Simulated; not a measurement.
## Relaxing random alloy of the zinc-blende GaAs-AlAs line, x = 0.625 (64 atoms)

Aim: bring random alloy of the zinc-blende GaAs-AlAs line, x = 0.625 (64 atoms) to a nearby minimum of the energy and see what moves.

Program: an electronic-structure code. Level of theory: Kohn-Sham DFT, PBE, PAW (set soft_2), plane waves. Results are calculated unless marked as measured.

This is a report of a sequence of runs, with most program output left out.

### Step 1. The structure

The cell holds 64 atoms: 12 Ga, 32 As and 20 Al. Its edges and angles: a = 11.475 Å, b = 11.475 Å, c = 11.475 Å, α = 90.0°, β = 90.0°, γ = 90.0°. It derives from GaAs (zinc-blende GaAs-AlAs) and AlAs, repeated 2×2×2. Zinc-blende GaAs-AlAs: 64 atoms, 20 of 32 Ga sites given to Al at random, cell and internal coordinates interpolated linearly between the end members (Vegard's rule); not relaxed, displaced by a Gaussian of 0.02 Å. Lattice constants are starting values near those of PBE.

Limits known from the start: The host structure and its lattice constant were typed by rule, without a check against the phase diagram. Only the Γ point is sampled in the main run, in a cell whose shortest periodic width is 11 Å.

### Step 2. Single point at the start

A single point comes first, to see the forces before anything moves.

input.yaml reads:

```yaml
crystal:
  lattice:
    - [11.475, 0.0, 0.0]
    - [0.0, 11.475, 0.0]
    - [0.0, 0.0, 11.475]
  atoms:
    - { symbol: Ga, position: [0.00283, 0.99893, 0.99908] }
    - { symbol: As, position: [0.12313, 0.12651, 0.12099] }
    - { symbol: Al, position: [0.00304, 0.24867, 0.25056] }
    - { symbol: As, position: [0.12457, 0.37755, 0.37141] }
    - { symbol: Al, position: [0.24944, 0.99933, 0.25198] }
    - { symbol: As, position: [0.37308, 0.1247, 0.37347] }
    - { symbol: Al, position: [0.25007, 0.25102, 0.99808] }
    - { symbol: As, position: [0.377, 0.37657, 0.12588] }
[... 52 atom lines left out ...]
    - { symbol: Ga, position: [0.74778, 0.50055, 0.75088] }
    - { symbol: As, position: [0.87725, 0.62481, 0.87392] }
    - { symbol: Al, position: [0.75098, 0.75042, 0.50049] }
    - { symbol: As, position: [0.87487, 0.87702, 0.62564] }
kpoints:
  mp_grid: { grid: [1, 1, 1] }
hamiltonian:
  xc: pbe
scf:
  occupations: { method: fermi_dirac, width: 0.025 }
output:
  forces: true
```

On the command line:

```sh
> dft run input.yaml --threads 4 --pin off --max-ram 8192MiB --backend cpu --events-out ev --progress --plain --runs-dir out
```

Run time: 57 s. Hardware: 4 threads of Intel Xeon at 2.50GHz (Skylake/Cascade Lake), shared host; peak memory 2 GiB; 88 s of CPU time.

Read from the output:

```
free energy            : -211565.4320 eV
free energy per atom   : -3305.7099 eV/atom
SCF cycles             : 8
r.m.s. force component : 0.2226 eV/Å
longest force          : 0.7974 eV/Å
Fermi energy           : 7.136 eV
```

The r.m.s. force component of 0.22 eV/Å sets the starting point.

Length of the force by element:

| element | coordination | atoms | mean length of the force (eV/Å) | spread | least | most |
| --- | --- | --- | --- | --- | --- | --- |
| Al | all | 20 | 0.328 | 0.17 | 0.081 | 0.772 |
| As | all | 32 | 0.385 | 0.160 | 0.156 | 0.797 |
| Ga | all | 12 | 0.289 | 0.137 | 0.113 | 0.553 |

### Step 3. Cell and atoms relaxed

The cell is relaxed with the atoms, since the starting lattice needn't suit this functional.

input.yaml, as its differences from that of step 2:

```diff
@@ -15 +15,5 @@
   forces: true
+relax:
+  f_tol: 0.04
+  max_steps: 150
+  cell: {}
```

Elapsed: 3.8 min, on 4 threads; peak memory 2.1 GiB.

Relaxation path:

| step | energy less that of the first step (eV) | largest force component (eV/Å) | pressure (GPa) | volume (Å³) |
| --- | --- | --- | --- | --- |
| 1 | 0.0000 | 0.5074 | 0.13 | 1510.98 |
| 2 | -0.3155 | 0.1298 | 0.10 | 1510.67 |
| 3 | -0.3388 | 0.0091 | 0.01 | 1512.58 |
| 4* | -0.3388 | 0.0091 | 0.01 | 1512.58 |

Relaxation steps marked * repeat the geometry before them on a plane-wave basis chosen anew for their cell, so energy and pressure can jump there.

```csv
cell as run,before,after,change
a (Å),11.475,11.480,+0.0 %
b (Å),11.475,11.479,+0.0 %
c (Å),11.475,11.478,+0.0 %
volume (Å³/atom),23.61,23.63,+0.1 %
```

The atoms that moved most (Å, as changes of fractional coordinates times the final cell):

```
atom      dx      dy      dz  length
As42  -0.044   0.046  -0.029   0.070
Al57  -0.043   0.039   0.016   0.060
 As2   0.028  -0.009   0.052   0.060
Al23  -0.022  -0.027  -0.045   0.057
Ga51   0.006   0.050  -0.018   0.054
 As4   0.009  -0.029   0.043   0.053
As58  -0.015  -0.048  -0.004   0.051
As40   0.035  -0.029  -0.005   0.046
```

The relaxation changed the energy by -5.29 meV/atom, and atoms moved by 0.033 Å r.m.s., 0.07 Å at most.

### Step 4. Structure statistics after relaxation

Bonds before and after, by the cutoffs listed below:

```
 pair  bonds before  bonds after  mean before (Å)  mean after (Å)  spread before (Å)  spread after (Å)
As-Al            80           80            2.486           2.482              0.027             0.001
As-Ga            48           48            2.482           2.490              0.026             0.002
```

Density 4.14 g/cm³, 23.63 Å³ an atom.

Pair distribution functions g(r), in bins of 0.2 Å:

```
r (Å)  total  As-As  As-Al  As-Ga  Al-Al  Al-Ga  Ga-Ga
 2.40   6.15   0.00  12.30  12.30   0.00   0.00   0.00
 2.60   0.00   0.00   0.00   0.00   0.00   0.00   0.00
 2.80   0.00   0.00   0.00   0.00   0.00   0.00   0.00
 3.00   0.00   0.00   0.00   0.00   0.00   0.00   0.00
 3.20   0.00   0.00   0.00   0.00   0.00   0.00   0.00
 3.40   0.00   0.00   0.00   0.00   0.00   0.00   0.00
 3.60   0.00   0.00   0.00   0.00   0.00   0.00   0.00
 3.80   0.00   0.00   0.00   0.00   0.00   0.00   0.00
 4.00   6.80  13.65   0.00   0.00  13.75  13.30  14.10
 4.20   0.00   0.00   0.00   0.00   0.00   0.00   0.00
 4.40   0.00   0.00   0.00   0.00   0.00   0.00   0.00
 4.60   0.00   0.00   0.00   0.00   0.00   0.00   0.00
 4.80   4.96   0.00   9.90   9.90   0.00   0.00   0.00
 5.00   0.00   0.00   0.00   0.00   0.00   0.00   0.00
 5.20   0.00   0.00   0.00   0.00   0.00   0.00   0.00
 5.40   0.00   0.00   0.00   0.00   0.00   0.00   0.00
 5.60   0.00   0.00   0.00   0.00   0.00   0.00   0.00
 5.80   1.72   3.44   0.00   0.00   3.31   3.67   3.06
 6.00   0.00   0.00   0.00   0.00   0.00   0.00   0.00
 6.20   2.88   0.00   5.75   5.75   0.00   0.00   0.00
 6.40   0.00   0.00   0.00   0.00   0.00   0.00   0.00
 6.60   0.00   0.00   0.00   0.00   0.00   0.00   0.00
 6.80   0.00   0.00   0.00   0.00   0.00   0.00   0.00
 7.00   4.58   9.15   0.00   0.00   8.90   9.55   8.45
 7.20   0.00   0.00   0.00   0.00   0.00   0.00   0.00
 7.40   2.70   0.00   5.40   5.40   0.00   0.00   0.00
 7.60   0.00   0.00   0.00   0.00   0.00   0.00   0.00
 7.80   0.00   0.00   0.00   0.00   0.00   0.00   0.00
```

Bonds by pair of elements; cutoffs follow the first minimum of g(r), held within bounds set by covalent radii, and pairs that aren't listed don't count as bonded:

| pair A-B | cutoff (Å) | bonds | mean length (Å) | spread (Å) | shortest (Å) | B about A | A about B |
| --- | --- | --- | --- | --- | --- | --- | --- |
| As-Al | 2.88 | 80 | 2.48 | 0.001 | 2.48 | 2.5 | 4 |
| As-Ga | 2.88 | 48 | 2.49 | 0.002 | 2.49 | 1.5 | 4 |

How many atoms have how many bonded neighbours:

```
element  mean   4
     Al     4  20
     As     4  32
     Ga     4  12
```

Bond angles, per cent of each kind in bins of 5°:

```
angle (°)  As-Al-As  Al-As-Ga  Al-As-Al  As-Ga-As  Ga-As-Ga
  105–110     100.0     100.0     100.0     100.0     100.0
```

Bond angles (no mean is given where the spread exceeds 20°):

```
   angle  count  mean (°)  spread (°)
As-Al-As    120       110         0.2
Al-As-Ga     88       109         0.1
Al-As-Al     76       110         0.2
As-Ga-As     72       110         0.2
Ga-As-Ga     28       109         0.1
```

Rings of the network by King's shortest-path rule, up to 12 atoms, one path for each pair of neighbours; H, halogens, alkali and alkaline-earth atoms are left out, and the last column divides by all other atoms, bonded or not:

```csv
ring size (atoms),rings,per network atom
6,128,2
```

Counting bonds as in the table, all Al atoms have 4, all As atoms have 4 and all Ga atoms have 4 bonded neighbours. The As-Al-As angle averages 110° with a spread of 0.2°. All rings counted have 6 atoms.

### Step 5. Single point at the relaxed geometry

The electronic structure is read at the final geometry, in a run of its own.

input.yaml reads:

```yaml
crystal:
  lattice:
    - [11.48023, -0.00028, 0.00038]
    - [-0.00028, 11.4787, -0.00066]
    - [0.00038, -0.00066, 11.47826]
  atoms:
    - { symbol: Ga, position: [0.00041, 0.00029, 1.0e-05] }
    - { symbol: As, position: [0.12558, 0.12571, 0.12553] }
    - { symbol: Al, position: [0.00027, 0.25014, 0.25045] }
    - { symbol: As, position: [0.12535, 0.37506, 0.37518] }
    [... 54 atom lines left out ...]
    - { symbol: Ga, position: [0.50004, 0.75012, 0.74987] }
    - { symbol: As, position: [0.62512, 0.87532, 0.8751] }
    - { symbol: Ga, position: [0.75018, 0.5001, 0.75002] }
    - { symbol: As, position: [0.87558, 0.62548, 0.87468] }
    - { symbol: Al, position: [0.7501, 0.75045, 0.5001] }
    - { symbol: As, position: [0.87544, 0.8749, 0.6247] }
kpoints:
  mp_grid: { grid: [1, 1, 1] }
hamiltonian:
  xc: pbe
scf:
  occupations: { method: fermi_dirac, width: 0.025 }
output:
  forces: true
  stress: true
  populations: true
  dos:
    method: { smearing: { sigma: 0.08 } }
    de: 0.05
    projected: { site_lists: { Al: [Al], As: [As], Ga: [Ga] } }
  eigenvalues: true
  write_density: true
  write_potential: true
  volumetric_format: npy
```

Wall time 92 s (4 threads); peak memory 2.1 GiB.

The run gave:

```
free energy                                      : -211565.7708 eV
free energy per atom                             : -3305.7152 eV/atom
SCF cycles                                       : 8
pressure                                         : 0.01037 GPa
r.m.s. force component                           : 0.00243 eV/Å
longest force                                    : 0.00997 eV/Å
Fermi energy                                     : 7.113 eV
gap (highest filled to lowest empty level) : 1.023 eV
spilling of the projection                       : 0.002142
```

Löwdin charges by element (they lack the spilled electrons, 0.023 e an atom on average):

```csv
element,coordination,atoms,mean charge (e),spread,least,most
Al,all,20,0.410,0.0011,0.408,0.413
As,all,32,-0.244,0.0822,-0.367,-0.0372
Ga,all,12,0.0906,0.0017,0.0859,0.0923
```

Charge against the make-up of the first shell:

```csv
Al neighbours of As,atoms,mean charge (e)
0,1,-0.037
1,4,-0.12
2,10,-0.203
3,12,-0.285
4,5,-0.366
```

Density of states as counts of states in windows of 1 eV (from the Fermi level), total and the larger projections:

| from (eV) | to (eV) | total | As p | Al p | Ga p | Al s | Ga s | As s |
| --- | --- | --- | --- | --- | --- | --- | --- | --- |
| -10 | -7 | 0.0 | 0.0 | 0.0 | 0.0 | 0.0 | 0.0 | 0.0 |
| -7 | -6 | 20.9 | 9.7 | 0.9 | 0.6 | 2.5 | 6.7 | 0.4 |
| -6 | -5 | 29.0 | 14.5 | 1.5 | 0.9 | 7.7 | 2.3 | 1.9 |
| -5 | -4 | 5.7 | 2.9 | 0.1 | 0.1 | 1.0 | 0.6 | 0.9 |
| -4 | -3 | 54.5 | 32.3 | 10.6 | 6.5 | 2.5 | 0.8 | 1.3 |
| -3 | -2 | 13.6 | 9.0 | 2.8 | 1.7 | 0.0 | 0.0 | 0.0 |
| -2 | -1 | 62.4 | 45.9 | 9.3 | 6.5 | 0.0 | 0.0 | 0.0 |
| -1 | 0 | 6.0 | 5.3 | 0.3 | 0.3 | 0.0 | 0.0 | 0.0 |
| 0 | 1 | 10.4 | 0.7 | 2.6 | 1.1 | 1.2 | 1.7 | 2.5 |
| 1 | 2 | 23.3 | 4.1 | 5.5 | 3.1 | 3.8 | 2.6 | 2.0 |
| 2 | 3 | 29.3 | 5.9 | 7.2 | 3.8 | 4.1 | 1.9 | 3.0 |
| 3 | 4 | 24.8 | 6.1 | 7.7 | 3.9 | 1.4 | 0.2 | 0.9 |

Between -26 and -10 eV lie 184 more states.

The stored curve holds about 376 of the 696 electrons; the rest, give or take the few that broadening carries across the Fermi level, lie in deeper levels below its range.

The levels nearest the highest filled one (over half full), pooled over k-points and spins:

| level less the highest filled one (eV) | occupation |
| --- | --- |
| -0.884 | 2 |
| -0.874 | 2 |
| -0.872 | 2 |
| -0.0021 | 2 |
| -0.0011 | 2 |
| 0 | 2 |
| 1.02 | 0 |
| 1.37 | 0 |
| 1.45 | 0 |
| 1.47 | 0 |
| 1.49 | 0 |
| 1.50 | 0 |

Electrostatic potential energy in the ac plane at fractional y = 0.000, with atoms of Ga and Al within 0.2 Å of it. With pseudopotentials it is smooth inside the atoms' cores, unlike the true potential.

Ten even steps from '0' (-15 eV) to '9' (11 eV), each cell a mean:
```
00379999999986100037999999998610
24689999999998532478999999999853
88899999999999888889999999999988
99999876678899999999988667899999
99998732225899999999973001589999
99998514632799999999850000279999
99998623423799999999861000279999
99999853346899999999985324789999
99999988888999999999998888899999
67889999999998766788999999999876
22589999999987322258999999998732
63279999999985146327999999998514
42379999999986234237999999998623
34689999999997533468999999999753
88899999999999888889999999999988
99999876678899999999987667889999
99998732225899999999873222589999
99998514632799999999851463279999
99998623423799999999862342379999
99999853346899999999985334689999
99999988888999999999998888899999
67899999999998866789999999999886
01589999999987300158999999998730
00279999999985000027999999998500
```
Columns run along a (11.5 Å; values clipped at the 3rd and 97th percentile), rows up along c (11.5 Å). Atoms in or near the plane, at fractional coordinates: Ga at (0.00, 0.00), Al at (0.25, 0.25), Al at (0.00, 0.50), Al at (0.25, 0.75), Ga at (0.50, 0.00), Al at (0.75, 0.25), Al at (0.50, 0.50), Ga at (0.75, 0.75).

Valence density in the ac plane at fractional y = 0.000, with atoms of Ga and Al within 0.2 Å of it. It is the smooth field of the valence electrons, not physical close to the nuclei.

Ten steps, logarithmic in the rise over the least value, from '0' (0 e/Å³) to '9' (32 e/Å³), each cell a mean:
```
85210000000001378521000000000137
22100000000001122110000000000112
00000000000000000000000000000000
00000000000000000000001111000000
00000000000000000000012443100000
00000000000000000000014896210000
00000000000000000000013785200000
00000000001000000000011221100000
00000000000000000000000000000000
00000000000000000000000000000000
00000000000000000000000000000000
00000000000000000000000000000000
00000000000000000000000000000000
00000000000000000000000000000000
00000000000000000000000000000000
00000000000000000000000000000000
00000000000000000000000000000000
00000000000000000000000000000000
00000000000000000000000000000000
00000000000000000000000000000000
00000000000000000000000000000000
11000000000000111100000000000011
53100000000001245310000000000124
96210000000001489621000000000148
```
Columns run along a (11.5 Å), rows up along c (11.5 Å). Atoms in or near the plane, at fractional coordinates: Ga at (0.00, 0.00), Al at (0.25, 0.25), Al at (0.00, 0.50), Al at (0.25, 0.75), Ga at (0.50, 0.00), Al at (0.75, 0.25), Al at (0.50, 0.50), Ga at (0.75, 0.75).

Mean Löwdin charges: Al +0.41, As -0.24, Ga +0.09 e. Charges this small depend on the projection, at times even in sign. The charge on As changes by -0.082 e for each Al neighbour that takes the place of another kind, on average.

A closer look about As60, whose charge lies farthest from its element's mean: 17 atoms, nearest first, numbered in the order of the input, with positions taken from that point.

```
atom      x      y      z  distance (Å)  bonds  Löwdin charge (e)
As60   0.00   0.00   0.00          0.00      4              -0.04
Ga33  -1.44   1.44   1.44          2.49      4               0.09
Ga45   1.44   1.44  -1.44          2.49      4               0.09
Ga59  -1.44  -1.44  -1.44          2.49      4               0.09
Ga55   1.44  -1.44   1.44          2.49      4               0.09
As46   2.87   2.87   0.01          4.06      4              -0.12
As56   2.87   0.01   2.87          4.06      4              -0.12
As32  -2.87   0.01  -2.87          4.06      4              -0.20
As62   2.88  -2.87   0.00          4.06      4              -0.12
As50  -0.01  -2.88   2.87          4.06      4              -0.12
As34   0.00   2.87   2.87          4.06      4              -0.29
As64   2.87   0.00  -2.87          4.06      4              -0.29
As24  -2.88   0.00   2.87          4.06      4              -0.20
As14  -2.88   2.87  -0.01          4.07      4              -0.28
As42  -0.01   2.87  -2.88          4.07      4              -0.28
As30  -2.87  -2.88   0.00          4.07      4              -0.29
As58   0.00  -2.87  -2.88          4.07      4              -0.20
```

The column of bonds counts only the pairs As-Al within 2.88 Å, As-Ga within 2.88 Å; other neighbours, such as metal atoms beside each other in a compound, aren't counted, and periodic images can show an atom twice.

### Step 6. K-mesh 2×2×2

Large cells are often run on few k-points; this run checks whether the reference had enough.

input.yaml, as its differences from that of step 5:

```diff
@@ -8,3 +8,3 @@
 kpoints:
-  mp_grid: { grid: [1, 1, 1] }
+  mp_grid: { grid: [2, 2, 2] }
 hamiltonian:
@@ -22,4 +22 @@
   eigenvalues: true
-  write_density: true
-  write_potential: true
-  volumetric_format: npy
```

Wall time 9.2 min (4 threads); peak memory 5.7 GiB; 22 min of CPU time.

The program notes that it cut back its work space to fit the memory limit.

Geometry and reference: those of the single point at the relaxed geometry.

Forces differ from those of the single point at the relaxed geometry by 3.3 meV/Å r.m.s.; the energy by -72 meV/atom, the pressure by -0.18 GPa and the gap by +0.013 eV. It took 9.2 min and 8 cycles; the reference's time can't be set against it, since the two runs asked for unlike analyses.

(Part 1 of 2 ends here.)

[Logs are printed without paths, hosts, clocks, repeated set-up lines and the standing remarks that a program may print on its own settings, such as how far it seeks lower states.]

[Hosts, paths, dates, database ids (printed as entryN), source tags and the programs' standing remarks are cut or masked in the printed files.]
